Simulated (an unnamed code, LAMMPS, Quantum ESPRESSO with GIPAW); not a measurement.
# From 17O NMR to local structure in Si5B4Li4O18

The model is a borosilicate glass of 31 atoms, Si5B4Li4O18, relaxed by DFT. Its 17O parameters were calculated by GIPAW (PBE, shifts against liquid water), field gradients by PAW.

Simulated spectrum: 17O fast MAS, 16.4 T (94.7 MHz), central transition to second order, lines broadened by 8 ppm; rigid lattice, with dipolar and J couplings and satellite transitions left out.

δ (ppm), intensity and a bar:
```
    124.0       0.00 
    118.3       0.00 
    112.5       0.00 
    106.8       0.00 
    101.1       0.00 
     95.3       0.01 
     89.6       0.02 #
     83.8       0.10 ###
     78.1       0.17 #####
     72.3       0.22 #######
     66.6       0.27 ########
     60.8       0.31 #########
     55.1       0.38 ###########
     49.3       0.43 #############
     43.6       0.53 ################
     37.8       0.89 ###########################
     33.5       1.00 ##############################
     32.1       0.99 ##############################
     26.3       0.77 #######################
     20.6       0.55 ################
     14.8       0.43 #############
      9.1       0.37 ###########
      3.3       0.29 #########
     -2.4       0.20 ######
     -8.2       0.13 ####
    -13.9       0.06 ##
    -19.7       0.03 #
    -25.4       0.02 #
    -31.2       0.01 
    -36.9       0.01 
    -42.6       0.00 
    -48.4       0.00 
    -54.1       0.00 
    -59.9       0.00 
    -65.6       0.00 
    -71.4       0.00 
    -76.7       0.00
```

Well-separated maxima, weaker and overlapping ones left out (ppm: height): 33.5: 1.00.

```
line  δ_iso (ppm)  span on the shift scale (ppm)  |C_Q| (MHz)   η_Q
   1         89.5                          182.7         4.84  0.34
   2         88.6                          127.2         6.07  0.29
   3         78.5                          109.6         5.89  0.61
   4         77.4                          121.0         6.31  0.62
   5         72.9                          112.6         6.19  0.56
   6         70.1                           85.6         5.89  0.53
   7         64.6                          106.0         5.77  0.72
   8         60.8                           93.4         6.12  0.82
   9         60.7                           98.4         6.59  0.60
  10         50.0                           60.2         5.08  0.72
  11         46.9                           75.6         5.85  0.09
  12         46.1                           65.7         6.77  0.40
  13         45.9                           68.5         6.19  0.10
  14         44.1                           55.0         7.07  0.10
  15         43.0                           72.3         6.21  0.35
  16         42.6                           70.1         3.41  0.34
  17         40.6                           42.7         3.27  0.13
  18         38.2                           64.2         6.19  0.23
```

**Question.** What surrounds the O atoms behind each line?

In the model: non-bridging B-O: line 1; bridging B-O-B: lines 2, 3; bridging B-O-Si: lines 4, 5, 6, 7, 8, 9, 12, 14; bridging Si-O-Si: lines 10, 11, 13, 15, 18; non-bridging Si-O: lines 16, 17. Some classes lie closer than the error of the calculation, or overlap, so these parameters alone don't settle every line.

```
atom       surroundings    further  mean bond (Å)  bridge angle (°)  δ_iso (ppm)
 O22   non-bridging B-O  near 2 Li          1.324                 -         89.5
 O18     bridging B-O-B  near 1 Li          1.437               131         88.6
 O15     bridging B-O-B  near 2 Li          1.453               125         78.5
 O29    bridging B-O-Si  near 1 Li          1.522               144         77.4
 O14    bridging B-O-Si          -          1.491               146         72.9
 O25    bridging B-O-Si          -          1.513               130         70.1
 O28    bridging B-O-Si  near 1 Li          1.535               130         64.6
 O20    bridging B-O-Si  near 1 Li          1.543               134         60.8
 O27    bridging B-O-Si          -          1.504               145         60.7
 O31   bridging Si-O-Si  near 1 Li          1.669               130         50.0
 O24   bridging Si-O-Si          -          1.627               143         46.9
 O16    bridging B-O-Si  near 1 Li          1.551               143         46.1
 O21   bridging Si-O-Si          -          1.635               148         45.9
 O17    bridging B-O-Si          -          1.522               146         44.1
 O30   bridging Si-O-Si  near 1 Li          1.658               152         43.0
 O23  non-bridging Si-O  near 2 Li          1.581                 -         42.6
 O26  non-bridging Si-O  near 2 Li          1.586                 -         40.6
 O19   bridging Si-O-Si          -          1.630               145         38.2
```

Non-bridging oxygens have smaller couplings than bridging ones (mean P_Q 3.9 against 6.4 MHz), as their bonds to the modifiers are more ionic. The shares of structural units belong to this one small cell, cooled at 20 K/ps, and are not those of a real glass. In tests on four oxide crystals this set-up gave field gradients 4 to 9 % above those of a second PAW code at oxygen, and 6 % below at Al in corundum. The k mesh (2×2×2, shifted) is coarse and was not converged for this cell. The reference line of 17O has a scatter of 5.0 ppm.

Wall times in the study that this comes from, which may hold more runs than are used here (PBE, Li4Si5B4O18, 31 atoms, k-mesh 2×2×2), on shared hosts:

| program | run | cutoff | hardware | wall time |
| --- | --- | --- | --- | --- |
| unnamed code | SCF and fields at the nuclei | 420 eV | 4 threads of Arm Neoverse V1 | 9.9 s |

Each time is that of one step. Some steps read the files of earlier runs, which need not all be listed here.

[Logs are printed without paths, hosts, clocks, repeated set-up lines and the standing remarks that a program may print on its own settings, such as how far it seeks lower states.]

[Hosts, paths, dates, database ids (printed as entryN), source tags and the programs' standing remarks are cut or masked in the printed files.]

[Where a shifted k mesh is named, it is that of the shielding runs; field gradients and relaxations by the unnamed code can have run on the unshifted mesh.]

[This study's Quantum ESPRESSO runs used a patched development version (8.0dev).]
